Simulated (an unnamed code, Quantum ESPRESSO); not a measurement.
# Complex bands of CsBr, caesium chloride type, lattice constant set to 4.205 Å, part 2 of 4

How good a tunnel barrier is CsBr, caesium chloride type, lattice constant set to 4.205 Å?

Quantum ESPRESSO 7.5; plane-wave DFT, PBE, GBRV ultrasoft pseudopotentials; cross-check by the unnamed code with PAW datasets.

So far. Step 2 (SCF with pw.x): The run needed 7 iterations to bring the estimated error under 1e-09 Ry.

The structure was built from a prototype and need not be the compound's stable phase.

### 3. Complex bands with pwcond.x

Level of this step: complex band structure by pwcond; plane-wave DFT, PBE, GBRV ultrasoft pseudopotentials (Quantum ESPRESSO).

ikind = 0 solves one period of the crystal for all kz, real and complex, at each energy and k across. ewind and epsproj trim the two-dimensional plane-wave basis; nz1 sets the subslabs.

Input file cbs.in:

```
&inputcond
  outdir = './out'
  prefixl = 'scf'
  band_file = 'cbs'
  ikind = 0
  ewind = 4.0
  epsproj = 1e-05
  nz1 = 7
  energy0 = 6.9
  denergy = -0.23
/
4
  0.00000000 0.00000000 1.00000000
  0.50000000 0.00000000 1.00000000
  0.50000000 0.50000000 1.00000000
  0.25000000 0.00000000 1.00000000
40
```

Command:

```sh
OMP_NUM_THREADS=1 mpirun -n 2 pwcond.x -in cbs.in > cbs.out
```

Log:

```text
[banner, memory and clock lines left out]
Program PWCOND v.7.5 starts

          URL

     ./out/scf.save/

     IMPORTANT: XC functional enforced from input :
     Exchange-correlation= PBE
                           (   1   4   3   4   0   0   0)
     Any further DFT definition will be discarded
     Please, verify this is what you really want

     Reading collected, re-writing distributed wavefunctions

===== INPUT FILE containing the left lead =====

     GEOMETRY:

     lattice parameter (alat)  =       7.9463  a.u.
     the volume                =     501.7583 (a.u.)^3
     the cross section         =      63.1437 (a.u.)^2
     l of the unit cell        =       1.0000 (alat)
     number of atoms/cell      =            2
     number of atomic types    =            2

     crystal axes: (cart. coord. in units of alat)
               a(1) = (  1.0000  0.0000  0.0000 )
               a(2) = (  0.0000  1.0000  0.0000 )
               a(3) = (  0.0000  0.0000  1.0000 )

   Cartesian axes

     site n.     atom                  positions (alat units)
          1        Cs     tau(  1)=(  0.0000  0.0000  1.0000  )
          2        Br     tau(  2)=(  0.5000  0.5000  0.5000  )

     nr1s                      =           32
     nr2s                      =           32
     nr3s                      =           32
     nr1sx                     =           32
     nr2sx                     =           32
     nr3sx                     =           32
     nr1                       =           36
     nr2                       =           36
     nr3                       =           36
     nr1x                      =           36
     nr2x                      =           36
     nr3x                      =           36

 _______________________________
  Radii of nonlocal spheres:

     type       ibeta     ang. mom.          radius (alat units)
       Cs         1         0                    0.2915
       Cs         2         0                    0.2915
       Cs         3         1                    0.2915
       Cs         4         1                    0.2915
       Cs         5         2                    0.2915
       Cs         6         2                    0.2915
       Br         1         0                    0.2531
       Br         2         0                    0.2531
       Br         3         1                    0.2531
       Br         4         1                    0.2531
       Br         5         2                    0.2531
       Br         6         2                    0.2531
----- General information -----

----- Complex band structure calculation -----

     nrx                       =           32
     nry                       =           32
     nz1                       =            7

     energy0               =         6.9E+00
     denergy               =        -2.3E-01
     nenergy               =         40
     ecut2d                =         4.0E+01
     ewind                 =         4.0E+00
     epsproj               =         1.0E-05

     number of k_|| points=    4
                       cryst. coord.
        k(    1) = (   0.0000000   0.0000000), wk =   0.2500000
        k(    2) = (   0.5000000   0.0000000), wk =   0.2500000
        k(    3) = (   0.5000000   0.5000000), wk =   0.2500000
        k(    4) = (   0.2500000   0.0000000), wk =   0.2500000
----- Information about left lead -----

     nocros                   =           18
     noins                    =           18
     norb                     =           54
     norbf                    =           54
     nrz                      =           32

      iorb      type   ibeta   ang. mom.   m       position (alat)
        1        1       1        0        1   taunew(   1)=(  0.0000  0.0000  0.0000)
        2        1       2        0        1   taunew(   2)=(  0.0000  0.0000  0.0000)
        3        1       3        1        1   taunew(   3)=(  0.0000  0.0000  0.0000)
        4        1       3        1        2   taunew(   4)=(  0.0000  0.0000  0.0000)
        5        1       3        1        3   taunew(   5)=(  0.0000  0.0000  0.0000)
        6        1       4        1        1   taunew(   6)=(  0.0000  0.0000  0.0000)
        7        1       4        1        2   taunew(   7)=(  0.0000  0.0000  0.0000)
        8        1       4        1        3   taunew(   8)=(  0.0000  0.0000  0.0000)
        9        1       5        2        1   taunew(   9)=(  0.0000  0.0000  0.0000)
       10        1       5        2        2   taunew(  10)=(  0.0000  0.0000  0.0000)
       11        1       5        2        3   taunew(  11)=(  0.0000  0.0000  0.0000)
       12        1       5        2        4   taunew(  12)=(  0.0000  0.0000  0.0000)
       13        1       5        2        5   taunew(  13)=(  0.0000  0.0000  0.0000)
       14        1       6        2        1   taunew(  14)=(  0.0000  0.0000  0.0000)
       15        1       6        2        2   taunew(  15)=(  0.0000  0.0000  0.0000)
       16        1       6        2        3   taunew(  16)=(  0.0000  0.0000  0.0000)
       17        1       6        2        4   taunew(  17)=(  0.0000  0.0000  0.0000)
       18        1       6        2        5   taunew(  18)=(  0.0000  0.0000  0.0000)
       19        2       1        0        1   taunew(  19)=(  0.5000  0.5000  0.5000)
       20        2       2        0        1   taunew(  20)=(  0.5000  0.5000  0.5000)
       21        2       3        1        1   taunew(  21)=(  0.5000  0.5000  0.5000)
       22        2       3        1        2   taunew(  22)=(  0.5000  0.5000  0.5000)
       23        2       3        1        3   taunew(  23)=(  0.5000  0.5000  0.5000)
       24        2       4        1        1   taunew(  24)=(  0.5000  0.5000  0.5000)
       25        2       4        1        2   taunew(  25)=(  0.5000  0.5000  0.5000)
       26        2       4        1        3   taunew(  26)=(  0.5000  0.5000  0.5000)
       27        2       5        2        1   taunew(  27)=(  0.5000  0.5000  0.5000)
       28        2       5        2        2   taunew(  28)=(  0.5000  0.5000  0.5000)
       29        2       5        2        3   taunew(  29)=(  0.5000  0.5000  0.5000)
       30        2       5        2        4   taunew(  30)=(  0.5000  0.5000  0.5000)
       31        2       5        2        5   taunew(  31)=(  0.5000  0.5000  0.5000)
       32        2       6        2        1   taunew(  32)=(  0.5000  0.5000  0.5000)
       33        2       6        2        2   taunew(  33)=(  0.5000  0.5000  0.5000)
       34        2       6        2        3   taunew(  34)=(  0.5000  0.5000  0.5000)
       35        2       6        2        4   taunew(  35)=(  0.5000  0.5000  0.5000)
       36        2       6        2        5   taunew(  36)=(  0.5000  0.5000  0.5000)
       37        1       1        0        1   taunew(  37)=(  0.0000  0.0000  1.0000)
       38        1       2        0        1   taunew(  38)=(  0.0000  0.0000  1.0000)
       39        1       3        1        1   taunew(  39)=(  0.0000  0.0000  1.0000)
       40        1       3        1        2   taunew(  40)=(  0.0000  0.0000  1.0000)
       41        1       3        1        3   taunew(  41)=(  0.0000  0.0000  1.0000)
       42        1       4        1        1   taunew(  42)=(  0.0000  0.0000  1.0000)
       43        1       4        1        2   taunew(  43)=(  0.0000  0.0000  1.0000)
       44        1       4        1        3   taunew(  44)=(  0.0000  0.0000  1.0000)
       45        1       5        2        1   taunew(  45)=(  0.0000  0.0000  1.0000)
       46        1       5        2        2   taunew(  46)=(  0.0000  0.0000  1.0000)
       47        1       5        2        3   taunew(  47)=(  0.0000  0.0000  1.0000)
       48        1       5        2        4   taunew(  48)=(  0.0000  0.0000  1.0000)
       49        1       5        2        5   taunew(  49)=(  0.0000  0.0000  1.0000)
       50        1       6        2        1   taunew(  50)=(  0.0000  0.0000  1.0000)
       51        1       6        2        2   taunew(  51)=(  0.0000  0.0000  1.0000)
       52        1       6        2        3   taunew(  52)=(  0.0000  0.0000  1.0000)
       53        1       6        2        4   taunew(  53)=(  0.0000  0.0000  1.0000)
       54        1       6        2        5   taunew(  54)=(  0.0000  0.0000  1.0000)
    k slab    z(k)  z(k+1)     crossing(iorb=1,norb)
    1   0.0000 0.0312 0.0312   111111111111111111000000000000000000000000000000000000
    2   0.0312 0.0625 0.0312   111111111111111111000000000000000000000000000000000000
    3   0.0625 0.0938 0.0312   111111111111111111000000000000000000000000000000000000
    4   0.0938 0.1250 0.0312   111111111111111111000000000000000000000000000000000000
    5   0.1250 0.1562 0.0312   111111111111111111000000000000000000000000000000000000
    6   0.1562 0.1875 0.0312   111111111111111111000000000000000000000000000000000000
    7   0.1875 0.2188 0.0312   111111111111111111000000000000000000000000000000000000
    8   0.2188 0.2500 0.0312   111111111111111111111111111111111111000000000000000000
    9   0.2500 0.2812 0.0312   111111111111111111111111111111111111000000000000000000
   10   0.2812 0.3125 0.0312   111111111111111111111111111111111111000000000000000000
   11   0.3125 0.3438 0.0312   000000000000000000111111111111111111000000000000000000
   12   0.3438 0.3750 0.0312   000000000000000000111111111111111111000000000000000000
   13   0.3750 0.4062 0.0312   000000000000000000111111111111111111000000000000000000
   14   0.4062 0.4375 0.0312   000000000000000000111111111111111111000000000000000000
   15   0.4375 0.4688 0.0312   000000000000000000111111111111111111000000000000000000
   16   0.4688 0.5000 0.0312   000000000000000000111111111111111111000000000000000000
   17   0.5000 0.5312 0.0312   000000000000000000111111111111111111000000000000000000
   18   0.5312 0.5625 0.0312   000000000000000000111111111111111111000000000000000000
   19   0.5625 0.5938 0.0312   000000000000000000111111111111111111000000000000000000
   20   0.5938 0.6250 0.0312   000000000000000000111111111111111111000000000000000000
   21   0.6250 0.6562 0.0312   000000000000000000111111111111111111000000000000000000
   22   0.6562 0.6875 0.0312   000000000000000000111111111111111111000000000000000000
   23   0.6875 0.7188 0.0312   000000000000000000111111111111111111111111111111111111
   24   0.7188 0.7500 0.0312   000000000000000000111111111111111111111111111111111111
   25   0.7500 0.7812 0.0312   000000000000000000111111111111111111111111111111111111
   26   0.7812 0.8125 0.0312   000000000000000000000000000000000000111111111111111111
   27   0.8125 0.8438 0.0312   000000000000000000000000000000000000111111111111111111
   28   0.8438 0.8750 0.0312   000000000000000000000000000000000000111111111111111111
   29   0.8750 0.9062 0.0312   000000000000000000000000000000000000111111111111111111
   30   0.9062 0.9375 0.0312   000000000000000000000000000000000000111111111111111111
   31   0.9375 0.9688 0.0312   000000000000000000000000000000000000111111111111111111
   32   0.9688 1.0000 0.0312   000000000000000000000000000000000000111111111111111111
 ngper, shell number =          193          29
 ngper, n2d =          193         121
---  E-Ef =    6.9000000  k =    0.0000000   0.0000000
---  ie =          1  ik =          1
 Nchannels of the left tip =            2
 Right moving states:
   k1(2pi/a)   k2(2pi/a)   E-Ef (eV)
   0.3176869   0.0000000   6.9000000
   0.3444128   0.0000000   6.9000000
 Left moving states:
   k1(2pi/a)   k2(2pi/a)   E-Ef (eV)
  -0.3176870   0.0000000   6.9000000
  -0.3444127   0.0000000   6.9000000

---  E-Ef =    6.6700000  k =    0.0000000   0.0000000
---  ie =          2  ik =          1
 Nchannels of the left tip =            2
 Right moving states:
   k1(2pi/a)   k2(2pi/a)   E-Ef (eV)
   0.2953460   0.0000000   6.6700000
   0.3147937   0.0000000   6.6700000
 Left moving states:
   k1(2pi/a)   k2(2pi/a)   E-Ef (eV)
  -0.2953460   0.0000000   6.6700000
  -0.3147937   0.0000000   6.6700000
[... further energies and points left out ...]
---  E-Ef =   -1.8400000  k =    0.2500000   0.0000000
---  ie =         39  ik =          4
 Nchannels of the left tip =            0
 Right moving states:
   k1(2pi/a)   k2(2pi/a)   E-Ef (eV)
 Left moving states:
   k1(2pi/a)   k2(2pi/a)   E-Ef (eV)

---  E-Ef =   -2.0700000  k =    0.2500000   0.0000000
---  ie =         40  ik =          4
 Nchannels of the left tip =            0
 Right moving states:
   k1(2pi/a)   k2(2pi/a)   E-Ef (eV)
 Left moving states:
   k1(2pi/a)   k2(2pi/a)   E-Ef (eV)

Note: The following floating-point exceptions are signalling: IEEE_UNDERFLOW_FLAG
Note: The following floating-point exceptions are signalling: IEEE_UNDERFLOW_FLAG
```

Numbers from this step:

```
peak of the smallest κ at the zone centre : 0.314 Å⁻¹
energy of the peak at the zone centre     : 2.07 eV
peak of the smallest κ at (1/2, 0)        : 0.52 Å⁻¹
peak of the smallest κ at (1/2, 1/2)      : 0.346 Å⁻¹
peak of the smallest κ at (1/4, 0)        : 0.435 Å⁻¹
```

K across = (0, 0) in the cell's reciprocal vectors; values within 0.0025 1/Å of each other count once, columns are sorted by size at each energy, a dash where no further value was kept. The Im kz of the slowest decaying states by energy, zero at the highest filled level of the SCF mesh:

```tsv
energy (eV)	decay 1 (Å⁻¹)	decay 2 (Å⁻¹)	decay 3 (Å⁻¹)
-2.07	0.336	0.611	0.745
-1.61	0.172	0.605	0.695
-1.15	0.597	0.619	1.32
-0.69	0.488	0.586	1.27
-0.46	0.364	0.58	1.24
0.00	0.016	0.023	0.565
0.46	0.206	0.547	0.554
0.92	0.266	0.526	0.746
1.38	0.297	0.502	0.912
1.84	0.312	0.474	0.916
2.30	0.314	0.443	0.875
2.53	0.311	0.426	0.836
2.99	0.297	0.386	0.752
3.45	0.272	0.339	0.656
3.91	0.232	0.282	0.542
4.37	0.165	0.204	0.391
4.83	0.042	0.082	0.806
5.29	0.774	1.15	1.16
5.52	0.757	1.12	1.14
5.98	0.064	0.72	1.05
6.44	0.187	0.678	0.983
6.90	0.207	0.63	0.906
```

K across = (0, 0) in the cell's reciprocal vectors. Re kz of states that move upwards against energy, zero at the highest filled level of the SCF mesh:

```tsv
energy (eV)	channel 1 (Å⁻¹)	channel 2 (Å⁻¹)	channel 3 (Å⁻¹)
-2.07	-	-	-
-1.84	-	-	-
-1.61	-	-	-
-1.38	-0.621	-	-
-1.15	-0.493	-	-
-0.92	-0.404	-	-
-0.69	-0.326	-	-
-0.46	-0.251	-	-
-0.23	-0.583	-0.583	-0.167
0.00	-	-	-
0.46	-	-	-
0.69	-	-	-
0.92	-	-	-
1.15	-	-	-
1.38	-	-	-
1.61	-	-	-
1.84	-	-	-
2.07	-	-	-
2.30	-	-	-
2.53	-	-	-
2.76	-	-	-
2.99	-	-	-
3.22	-	-	-
3.45	-	-	-
3.68	-	-	-
3.91	-	-	-
4.14	-	-	-
4.37	-	-	-
4.83	0.0797	-	-
5.06	0.137	0.161	0.265
5.29	0.201	0.217	0.389
5.52	0.251	0.264	0.491
5.75	0.295	0.307	0.592
5.98	0.335	0.347	-
6.21	0.373	0.388	-
6.44	0.408	0.428	-
6.67	0.441	0.470	-
6.90	0.475	0.515	-
```

K across = (1/2, 0) in the cell's reciprocal vectors; values within 0.0025 1/Å of each other count once, columns are sorted by size at each energy, a dash where no further value was kept. Table of Im kz of the slowest decaying states by energy, zero at the highest filled level of the SCF mesh:

```tsv
energy (eV)	decay 1 (Å⁻¹)	decay 2 (Å⁻¹)	decay 3 (Å⁻¹)
-2.07	0.326	0.735	0.98
-1.84	0.271	0.709	0.933
-1.38	0.645	0.825	0.939
-1.15	0.602	0.758	0.91
-0.92	0.543	0.679	0.883
-0.46	0.191	0.42	0.639
-0.23	0.122	0.299	0.666
0.00	0.174	0.305	0.366
0.46	0.423	0.449	0.515
0.69	0.453	0.476	0.573
0.92	0.475	0.496	0.611
1.38	0.502	0.52	0.657
1.61	0.51	0.526	0.649
1.84	0.515	0.529	0.631
2.30	0.52	0.525	0.597
2.53	0.518	0.521	0.579
2.99	0.498	0.517	0.543
3.22	0.484	0.513	0.524
3.45	0.466	0.505	0.508
3.91	0.422	0.463	0.472
4.14	0.394	0.44	0.488
4.37	0.361	0.407	0.415
4.83	0.269	0.322	0.36
5.06	0.198	0.267	0.327
5.29	0.046	0.195	0.289
5.75	0.173	0.405	0.472
5.98	0.388	0.44	0.452
6.21	0.108	0.37	0.403
6.67	0.168	0.312	0.327
6.90	0.168	0.249	0.303
```

K across = (1/2, 1/2) in the cell's reciprocal vectors; values within 0.0025 1/Å of each other count once, columns are sorted by size at each energy, a dash where no further value was kept. Table of Im kz of the slowest decaying states by energy, zero at the highest filled level of the SCF mesh:

```tsv
energy (eV)	decay 1 (Å⁻¹)	decay 2 (Å⁻¹)	decay 3 (Å⁻¹)
-2.07	0.386	0.426	0.582
-1.61	0.243	0.281	0.582
-1.15	0.578	1.53	2.02
-0.69	0.571	1.49	1.99
-0.46	0.196	0.566	1.47
0.00	0.068	0.373	0.555
0.46	0.228	0.461	0.541
0.92	0.289	0.519	0.525
1.38	0.322	0.505	0.56
1.84	0.34	0.482	0.591
2.30	0.346	0.456	0.613
2.53	0.346	0.442	0.621
2.99	0.339	0.409	0.635
3.45	0.324	0.371	0.644
3.91	0.3	0.326	0.65
4.37	0.265	0.27	0.651
4.83	0.195	0.215	0.649
5.29	0.03	0.134	0.643
5.52	0.042	0.636	0.746
5.98	0.6	0.676	1.40
6.44	0.502	0.646	1.35
6.90	0.344	0.63	1.29
```

K across = (1/4, 0) in the cell's reciprocal vectors; values within 0.0025 1/Å of each other count once, columns are sorted by size at each energy, a dash where no further value was kept. Im kz of the slowest decaying states against energy, zero at the highest filled level of the SCF mesh:

```tsv
energy (eV)	decay 1 (Å⁻¹)	decay 2 (Å⁻¹)	decay 3 (Å⁻¹)
-2.07	0.52	0.616	0.863
-1.61	0.484	0.537	0.834
-1.15	0.351	0.405	0.435
-0.69	0.262	0.405	0.715
-0.46	0.03	0.337	0.647
0.00	0.191	0.53	0.624
0.46	0.336	0.615	0.772
0.92	0.393	0.664	0.733
1.38	0.421	0.671	0.688
1.84	0.434	0.624	0.695
2.30	0.435	0.584	0.689
2.53	0.431	0.567	0.683
2.99	0.416	0.534	0.663
3.45	0.389	0.503	0.637
3.91	0.35	0.473	0.602
4.37	0.296	0.442	0.558
4.83	0.215	0.405	0.502
5.29	0.356	0.426	0.583
5.52	0.324	0.371	0.507
5.98	0.18	0.192	0.208
6.44	0.147	0.264	0.483
6.90	0.295	0.306	0.405
```

(Part 2 of 4 ends here.)

[Logs are printed without paths, hosts, clocks, repeated set-up lines and the standing remarks that a program may print on its own settings, such as how far it seeks lower states.]

[Hosts, paths, dates, database ids (printed as entryN), source tags and the programs' standing remarks are cut or masked in the printed files.]

[Maps of the electrostatic potential energy from the unnamed code leave out the sawtooth potential of an applied field or a dipole correction, so their vacuum need not be flat; planar profiles and work functions include it.]
